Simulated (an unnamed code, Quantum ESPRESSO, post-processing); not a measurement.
# Ti2NO2 MXene, 1 layer against a metal electrode, part 4 of 5

Aim: potential against charge for Ti2NO2 MXene, 1 layer facing a metal electrode, and the capacitance that follows.

Quantum ESPRESSO 7.5; plane-wave DFT, PBEsol, GBRV ultrasoft pseudopotentials; geometry by the unnamed code with PAW datasets.

So far. Step 7 (Ground state: charge 0.0238 e): The electrode's potential over the Fermi level goes from 7.639 to 9.473 eV, the far face's from 5.803 to 5.799 eV.

**8. Self-consistent run: charge 0.0477 e**

q5.in reads:

```
&control
  prefix = 'q5'
  outdir = './out'
  pseudo_dir = './pseudo'
  calculation = 'scf'
  tprnfor = .true.
/
&system
  ibrav = 0
  nat = 5
  ntyp = 3
  ecutwfc = 40
  ecutrho = 200
  occupations = 'smearing'
  smearing = 'fd'
  degauss = 0.004
  assume_isolated = 'esm'
  esm_bc = 'bc3'
  tot_charge = 0.0477
/
&electrons
  conv_thr = 1e-08
  mixing_beta = 0.4
  electron_maxstep = 120
  mixing_mode = 'local-TF'
  startingpot = 'file'
/
ATOMIC_SPECIES
  O   15.9990  o_pbesol_v1.2.uspp.F.UPF
  Ti  47.8670  ti_pbesol_v1.4.uspp.F.UPF
  N   14.0070  n_pbesol_v1.2.uspp.F.UPF
CELL_PARAMETERS angstrom
  2.99864693016777 -0.00000000000000 -0.00000000000000
  -1.49932346508388 2.59690441850551 0.00000000000000
  -0.00000000000000 -0.00000000000000 20.71584133400000
ATOMIC_POSITIONS crystal
  O   0.333333333333 0.666666666667 -0.058290094374
  Ti  0.666666666667 0.333333333333 -0.012860535164
  N   0.000000000000 -0.000000000000 0.048272234831
  Ti  0.333333333333 0.666666666667 0.109404998701
  O   0.666666666667 0.333333333333 0.154834568130
K_POINTS automatic
  24 24 1 0 0 0
```

Launch:

```console
> cp -r out/q4.save out/q5.save
> OMP_NUM_THREADS=1 mpirun -n 4 pw.x -nk 4 -in q5.in > q5.out
```

The program printed:

```text
[banner, memory and clock lines left out]
Program PWSCF v.7.5 starts
[...]
Message from routine setup:
[...]
number of electrons       =        40.95
     number of Kohn-Sham states=           25
     kinetic-energy cutoff     =      40.0000  Ry
     charge density cutoff     =     200.0000  Ry
[...]
number of k points=    61  Fermi-Dirac smearing, width (Ry)=  0.0040
[...]
Dense  grid:    51987 G-vectors     FFT dimensions: (  25,  25, 180)
[...]
The initial density is read from file :
[...]
negative rho (up, down):  3.768E-03 0.000E+00
     Starting wfcs are   32 randomized atomic wfcs
[...]
negative rho (up, down):  3.506E-03 0.000E+00
[...]
estimated scf accuracy    <       0.18078889 Ry
[...]
negative rho (up, down):  3.287E-03 0.000E+00
[...]
estimated scf accuracy    <       0.05542503 Ry
[...]
negative rho (up, down):  3.215E-03 0.000E+00
[...]
estimated scf accuracy    <       0.00669401 Ry
[...]
negative rho (up, down):  3.208E-03 0.000E+00
[...]
estimated scf accuracy    <       0.00274792 Ry
[...]
negative rho (up, down):  3.208E-03 0.000E+00
[...]
estimated scf accuracy    <       0.00175452 Ry
[...]
negative rho (up, down):  3.172E-03 0.000E+00
[...]
estimated scf accuracy    <       0.00717978 Ry
[...]
negative rho (up, down):  3.017E-03 0.000E+00
[...]
estimated scf accuracy    <       0.00110683 Ry
[...]
negative rho (up, down):  2.993E-03 0.000E+00
[...]
estimated scf accuracy    <       0.00067273 Ry
[...]
negative rho (up, down):  3.069E-03 0.000E+00
[...]
estimated scf accuracy    <       0.00004419 Ry
[...]
negative rho (up, down):  3.059E-03 0.000E+00
[...]
estimated scf accuracy    <       0.00194081 Ry
[...]
negative rho (up, down):  3.085E-03 0.000E+00
[...]
estimated scf accuracy    <       0.00082971 Ry
[...]
negative rho (up, down):  3.171E-03 0.000E+00
[...]
estimated scf accuracy    <       0.00010658 Ry
[...]
negative rho (up, down):  3.311E-03 0.000E+00
[...]
estimated scf accuracy    <       0.00008305 Ry
[...]
negative rho (up, down):  3.519E-03 0.000E+00
[...]
estimated scf accuracy    <       0.00002924 Ry
[...]
negative rho (up, down):  3.499E-03 0.000E+00
[...]
estimated scf accuracy    <       0.00009978 Ry
[...]
negative rho (up, down):  3.590E-03 0.000E+00
[...]
estimated scf accuracy    <       0.00000494 Ry
[...]
negative rho (up, down):  3.693E-03 0.000E+00
[...]
estimated scf accuracy    <       0.00000308 Ry
[...]
negative rho (up, down):  3.760E-03 0.000E+00
[...]
estimated scf accuracy    <       0.00000846 Ry
[...]
negative rho (up, down):  3.756E-03 0.000E+00
[...]
estimated scf accuracy    <       0.00000187 Ry
[...]
negative rho (up, down):  3.764E-03 0.000E+00
[...]
estimated scf accuracy    <       0.00000048 Ry
[...]
negative rho (up, down):  3.782E-03 0.000E+00
[...]
estimated scf accuracy    <       0.00000070 Ry
[...]
negative rho (up, down):  3.766E-03 0.000E+00
[...]
estimated scf accuracy    <       0.00000047 Ry
[...]
negative rho (up, down):  3.789E-03 0.000E+00
[...]
estimated scf accuracy    <       0.00000061 Ry
[...]
negative rho (up, down):  3.794E-03 0.000E+00
[...]
estimated scf accuracy    <       0.00000069 Ry
[...]
negative rho (up, down):  3.795E-03 0.000E+00
[...]
estimated scf accuracy    <       0.00000589 Ry
[...]
negative rho (up, down):  3.807E-03 0.000E+00
[...]
estimated scf accuracy    <       0.00000523 Ry
[...]
negative rho (up, down):  3.791E-03 0.000E+00
[...]
estimated scf accuracy    <       0.00000512 Ry
[...]
negative rho (up, down):  3.784E-03 0.000E+00
[...]
estimated scf accuracy    <       0.00000059 Ry
[...]
negative rho (up, down):  3.794E-03 0.000E+00
[...]
estimated scf accuracy    <       0.00000024 Ry
[...]
negative rho (up, down):  3.806E-03 0.000E+00
[...]
estimated scf accuracy    <       0.00000048 Ry
[...]
negative rho (up, down):  3.804E-03 0.000E+00
[...]
estimated scf accuracy    <       0.00000005 Ry
[...]
negative rho (up, down):  3.804E-03 0.000E+00
[...]
estimated scf accuracy    <       0.00000003 Ry
[...]
negative rho (up, down):  3.806E-03 0.000E+00
[...]
estimated scf accuracy    <       0.00000004 Ry
[...]
negative rho (up, down):  3.811E-03 0.000E+00
[...]
estimated scf accuracy    <       0.00000003 Ry
[...]
negative rho (up, down):  3.809E-03 0.000E+00
[...]
the Fermi energy is   -13.1692 ev
!    total energy              =    -323.43662825 Ry
     estimated scf accuracy    <          3.3E-09 Ry
     smearing contrib. (-TS)   =      -0.00255477 Ry
     internal energy E=F+TS    =    -323.43407348 Ry
[...]
one-electron contribution =  -24288.22874716 Ry
     hartree contribution      =   12125.51879002 Ry
     xc contribution           =     -55.47627076 Ry
     ewald contribution        =   11894.75215441 Ry
     convergence has been achieved in  35 iterations
     negative rho (up, down):  3.809E-03 0.000E+00
[...]
Total force =     0.030816     Total SCF correction =     0.000181
[...]
```

Numbers from this step:

```
Fermi energy                                                   : -13.17 eV
vacuum line at the lower end of the cell, over the Fermi level : 5.795 eV
slope of the potential above                                   : 1.111 eV/Å
vacuum line at the upper end of the cell, over the Fermi level : 13.17 eV
```

The electrode's potential over the Fermi level goes from 9.473 to 13.171 eV, the far face's from 5.799 to 5.795 eV.

Gauss's law asks for a slope of 180.95 q/A = 1.108 eV/Å in the gap; the run gives 1.111.

Each curve counts from the Fermi level of its own run.

The potential energy (potential at -0.0238 e) oscillates, so the rows of the table below give means over windows of 1 Å about each position, cut where the curve ends. Its maxima inside the range that stand out by 2 % of the span (Å: eV): 0.6: -6.98, 1.5: -6.88, 4.6: 5.16. Its minima: -0.2: -19.9, 1.0: -11.3, 2.3: -20.0.

The runs together. The potential energy by z; means over each step:

```csv
z (Å),potential at -0.0238 e (eV),potential at -0.0119 e (eV),potential at 0 e (eV),potential at 0.0119 e (eV),potential at 0.0238 e (eV),potential at 0.0477 e (eV)
-10,5.82,5.81,5.81,5.80,5.80,5.79
-9,5.82,5.81,5.81,5.80,5.80,5.79
-8,5.82,5.81,5.81,5.80,5.80,5.79
-7,5.82,5.81,5.81,5.80,5.80,5.79
-6,5.82,5.81,5.81,5.80,5.80,5.79
-5,5.82,5.81,5.81,5.80,5.80,5.79
-4,5.81,5.81,5.80,5.80,5.80,5.79
-3,5.75,5.75,5.74,5.74,5.73,5.73
-2,3.15,3.15,3.14,3.14,3.13,3.13
-1,-11.5,-11.5,-11.5,-11.6,-11.6,-11.6
0,-15.0,-15.0,-15.0,-15.0,-15.0,-15.0
1,-9.04,-9.04,-9.05,-9.05,-9.06,-9.06
2,-15.0,-15.0,-15.0,-15.0,-15.0,-15.0
3,-11.5,-11.5,-11.5,-11.4,-11.4,-11.4
4,2.87,2.99,3.11,3.24,3.36,3.62
5,5.05,5.39,5.74,6.10,6.46,7.19
6,4.57,5.19,5.81,6.43,7.06,8.34
7,4.02,4.91,5.81,6.71,7.61,9.44
8,3.47,4.64,5.81,6.99,8.17,10.6
9,2.91,4.36,5.81,7.26,8.72,11.7
10,2.43,4.12,5.81,7.50,9.20,12.6
```

**9. Potential against charge, and the capacitance**

Numbers from this step:

* mean capacitance (straight-line fit): 1.336 μF/cm²
* effective gap ε₀/C: 6.627 Å

The electrode's potential less the Fermi level by charge of the slab:

```csv
charge of the slab (1e13 e/cm²),electrode's potential less the Fermi level (eV)
-3.06,2.16
-1.53,3.98
0.00,5.81
1.53,7.64
3.06,9.47
6.13,13.2
```

The differential capacitance by charge of the slab:

```csv
charge of the slab (1e13 e/cm²),differential capacitance (μF/cm²)
-2.29,1.34
-0.76,1.34
0.76,1.34
2.29,1.33
4.59,1.33
```

**10. Ground state: between two electrodes with a field of 0.002 Ry/bohr**

bc2 puts electrodes at both ends of the cell; esm_efield times the cell length sets the bias between them, and the slab stays neutral.

bc2.in reads:

```
&control
  prefix = 'bc2'
  outdir = './out'
  pseudo_dir = './pseudo'
  calculation = 'scf'
  tprnfor = .true.
/
&system
  ibrav = 0
  nat = 5
  ntyp = 3
  ecutwfc = 40
  ecutrho = 200
  occupations = 'smearing'
  smearing = 'fd'
  degauss = 0.004
  assume_isolated = 'esm'
  esm_bc = 'bc2'
  esm_efield = 0.002
/
&electrons
  conv_thr = 1e-07
  mixing_beta = 0.4
  electron_maxstep = 120
  mixing_mode = 'local-TF'
/
ATOMIC_SPECIES
  O   15.9990  o_pbesol_v1.2.uspp.F.UPF
  Ti  47.8670  ti_pbesol_v1.4.uspp.F.UPF
  N   14.0070  n_pbesol_v1.2.uspp.F.UPF
CELL_PARAMETERS angstrom
  2.99864693016777 -0.00000000000000 -0.00000000000000
  -1.49932346508388 2.59690441850551 0.00000000000000
  -0.00000000000000 -0.00000000000000 20.71584133400000
ATOMIC_POSITIONS crystal
  O   0.333333333333 0.666666666667 -0.106562331252
  Ti  0.666666666667 0.333333333333 -0.061132772042
  N   0.000000000000 -0.000000000000 -0.000000002047
  Ti  0.333333333333 0.666666666667 0.061132761823
  O   0.666666666667 0.333333333333 0.106562331252
K_POINTS automatic
  24 24 1 0 0 0
```

Launch:

```console
> OMP_NUM_THREADS=1 mpirun -n 4 pw.x -nk 4 -in bc2.in > bc2.out
```

The program printed:

```text
[banner, memory and clock lines left out]
Program PWSCF v.7.5 starts
[citation notice left out]

[...]
Message from routine setup:
[...]
bravais-lattice index     =            0
     lattice parameter (alat)  =       5.6666  a.u.
     unit-cell volume          =    1088.6304 (a.u.)^3
     number of atoms/cell      =            5
     number of atomic types    =            3
     number of electrons       =        41.00
     number of Kohn-Sham states=           25
     kinetic-energy cutoff     =      40.0000  Ry
     charge density cutoff     =     200.0000  Ry
     scf convergence threshold =      1.0E-07
     mixing beta               =       0.4000
     number of iterations used =            8  local-TF  mixing
     Exchange-correlation= SLA  PW   PSX  PSC
                           (   1   4  10   8   0   0   0)

     Effective Screening Medium Method
     Boundary Conditions: Metal-Slab-Metal
     total charge in unit cell        =   0.0000
     field strength                   =   0.0020 Ry/a.u.
     grid points for fit at edges     =        4

[...]
PseudoPot. # 1 for O  read from file:
     ./pseudo/o_pbesol_v1.2.uspp.F.UPF
     Pseudo is Ultrasoft + core correction, Zval =  6.0
     Generated by new atomic code, or converted to UPF format
     Using radial grid of  737 points,  5 beta functions with:
                l(1) =   0
                l(2) =   0
                l(3) =   1
                l(4) =   1
                l(5) =   2
     Q(r) pseudized with  8 coefficients,  rinner =    0.900   0.900   0.900
                                                       0.900   0.900

     PseudoPot. # 2 for Ti read from file:
     ./pseudo/ti_pbesol_v1.4.uspp.F.UPF
     Pseudo is Ultrasoft + core correction, Zval = 12.0
     Generated by new atomic code, or converted to UPF format
     Using radial grid of  851 points,  6 beta functions with:
                l(1) =   0
                l(2) =   0
                l(3) =   1
                l(4) =   1
                l(5) =   2
                l(6) =   2
     Q(r) pseudized with  6 coefficients,  rinner =    1.000   1.000   1.000
                                                       1.000   1.000

     PseudoPot. # 3 for N  read from file:
     ./pseudo/n_pbesol_v1.2.uspp.F.UPF
     Pseudo is Ultrasoft + core correction, Zval =  5.0
     Generated by new atomic code, or converted to UPF format
     Using radial grid of  729 points,  4 beta functions with:
                l(1) =   0
                l(2) =   0
                l(3) =   1
                l(4) =   1
     Q(r) pseudized with  8 coefficients,  rinner =    0.900   0.900   0.900

     atomic species   valence    mass     pseudopotential
     O                 6.00    15.99900     O ( 1.00)
     Ti               12.00    47.86700     Ti( 1.00)
     N                 5.00    14.00700     N ( 1.00)

      6 Sym. Ops. (no inversion) found

[...]
number of k points=    61  Fermi-Dirac smearing, width (Ry)=  0.0040
[...]
Dense  grid:    51987 G-vectors     FFT dimensions: (  25,  25, 180)

     Smooth grid:    37333 G-vectors     FFT dimensions: (  24,  24, 160)

     Check: negative core charge=   -0.000003

     Initial potential from superposition of free atoms

     starting charge      38.9999, renormalised to      41.0000

     negative rho (up, down):  6.167E-03 0.000E+00
     Starting wfcs are   32 randomized atomic wfcs

     Self-consistent Calculation

     iteration #  1     ecut=    40.00 Ry     beta= 0.40
     Davidson diagonalization with overlap
     ethr =  1.00E-02,  avg # of iterations =  4.2

     negative rho (up, down):  5.332E-03 0.000E+00

     total energy              =    -323.18025653 Ry
     estimated scf accuracy    <       1.26500695 Ry

     iteration #  2     ecut=    40.00 Ry     beta= 0.40
[...]
negative rho (up, down):  3.930E-03 0.000E+00

[...]
total energy              =    -323.22572532 Ry
     estimated scf accuracy    <       0.41027378 Ry

     iteration #  3     ecut=    40.00 Ry     beta= 0.40
[...]
negative rho (up, down):  3.531E-03 0.000E+00

[...]
total energy              =    -323.48186730 Ry
     estimated scf accuracy    <       0.31761476 Ry

     iteration #  4     ecut=    40.00 Ry     beta= 0.40
[...]
negative rho (up, down):  1.863E-03 0.000E+00

[...]
total energy              =    -323.43163893 Ry
     estimated scf accuracy    <       0.16418496 Ry

     iteration #  5     ecut=    40.00 Ry     beta= 0.40
[...]
negative rho (up, down):  1.524E-03 0.000E+00

[...]
total energy              =    -323.47961616 Ry
     estimated scf accuracy    <       0.20835175 Ry

     iteration #  6     ecut=    40.00 Ry     beta= 0.40
[...]
negative rho (up, down):  1.717E-03 0.000E+00

[...]
total energy              =    -323.42484029 Ry
     estimated scf accuracy    <       0.10124783 Ry

[...]
iteration # 21     ecut=    40.00 Ry     beta= 0.40
[...]
negative rho (up, down):  5.255E-03 0.000E+00

[...]
total energy              =    -323.47051638 Ry
     estimated scf accuracy    <       0.00000245 Ry

     iteration # 22     ecut=    40.00 Ry     beta= 0.40
[...]
c_bands:  1 eigenvalues not converged
[...]
negative rho (up, down):  5.240E-03 0.000E+00

[...]
total energy              =    -323.47051309 Ry
     estimated scf accuracy    <       0.00000253 Ry

     iteration # 23     ecut=    40.00 Ry     beta= 0.40
[...]
negative rho (up, down):  5.237E-03 0.000E+00

[...]
total energy              =    -323.47050513 Ry
     estimated scf accuracy    <       0.00000090 Ry

     iteration # 24     ecut=    40.00 Ry     beta= 0.40
[...]
negative rho (up, down):  5.240E-03 0.000E+00

[...]
End of self-consistent calculation

          k = 0.0000 0.0000 0.0000 (  4651 PWs)   bands (ev):

   -63.2452 -63.2079 -39.7542 -39.4878 -39.3915 -39.3915 -39.3706 -39.3706
   -24.4842 -24.2707 -20.6950 -12.1381 -11.0050 -11.0050 -10.2904 -10.2258
   -10.2258  -8.0177  -7.5077  -7.5077  -5.2570  -5.2570  -4.4913  -4.3123
    -4.3123

          k = 0.0000 0.0481 0.0000 (  4659 PWs)   bands (ev):

   -63.2439 -63.2068 -39.7512 -39.4897 -39.3983 -39.3940 -39.3801 -39.3719
   -24.4683 -24.2614 -20.6952 -12.1210 -11.0298 -10.9889 -10.2840 -10.2410
   -10.2168  -7.9675  -7.6502  -7.5760  -5.2130  -5.1837  -4.5890  -4.3106
    -4.1942

[...]
the Fermi energy is    -5.2760 ev

!    total energy              =    -323.47050706 Ry
     estimated scf accuracy    <       0.00000006 Ry
     smearing contrib. (-TS)   =      -0.00249753 Ry
     internal energy E=F+TS    =    -323.46800952 Ry

     The total energy is F=E-TS. E is the sum of the following terms:
     one-electron contribution =  -12311.10778307 Ry
     hartree contribution      =    6148.82539077 Ry
     xc contribution           =     -55.51499070 Ry
     ewald contribution        =    5894.32937348 Ry

     convergence has been achieved in  24 iterations

     negative rho (up, down):  5.240E-03 0.000E+00

     Forces acting on atoms (cartesian axes, Ry/au):

     atom    1 type  1   force =     0.00000000    0.00000000    0.01266620
     atom    2 type  2   force =     0.00000000    0.00000000    0.00277879
     atom    3 type  3   force =    -0.00000000    0.00000000    0.00020728
     atom    4 type  2   force =     0.00000000    0.00000000   -0.00473377
     atom    5 type  1   force =     0.00000000    0.00000000   -0.01090730

     Total force =     0.017595     Total SCF correction =     0.000343

[...]
```

Numbers from this step:

| Item | Value |
| --- | --- |
| Fermi energy | -5.276 eV |
| slope of the potential below | -0.06978 eV/Å |
| vacuum line at the lower end of the cell, over the Fermi level | 6.341 eV |
| slope of the potential above | -0.06980 eV/Å |
| vacuum line at the upper end of the cell, over the Fermi level | 5.276 eV |

Electrostatic potential energy of an electron; zero at the Fermi level. Potential energy, planar mean against z:

```csv
z (Å),"potential energy, planar mean (eV)"
-10.0,6.32
-9.5,6.28
-9.0,6.25
-8.5,6.21
-8.0,6.18
-7.5,6.14
-7.0,6.11
-6.5,6.07
-6.0,6.04
-5.5,6.00
-5.0,5.97
-4.5,5.93
-4.0,5.86
-3.5,5.63
-3.0,4.33
-2.5,-3.87
-2.0,-11.7
-1.5,-17.9
-1.0,-16.6
-0.5,-7.06
0.0,-11.4
0.5,-7.07
1.0,-16.6
1.5,-17.9
2.0,-11.8
2.5,-3.90
3.0,4.27
3.5,5.51
4.0,5.68
4.5,5.68
5.0,5.65
5.5,5.61
6.0,5.58
6.5,5.54
7.0,5.51
7.5,5.48
8.0,5.44
8.5,5.41
9.0,5.37
9.5,5.34
10.0,5.30
```

The set field of 0.051 V/Å over 20.7 Å is a bias of 1.07 V; the two ends of the cell differ by 1.07 eV. The slope in the vacuum is 0.070 eV/Å in size, more than the set field, because the slab carries little of the drop.

[end of part 4 of 5]

[Logs are printed without paths, hosts, clocks, repeated set-up lines and the standing remarks that a program may print on its own settings, such as how far it seeks lower states.]

[Hosts, paths, dates, database ids (printed as entryN), source tags and the programs' standing remarks are cut or masked in the printed files.]

[Maps of the electrostatic potential energy from the unnamed code leave out the sawtooth potential of an applied field or a dipole correction, so their vacuum need not be flat; planar profiles and work functions include it.]
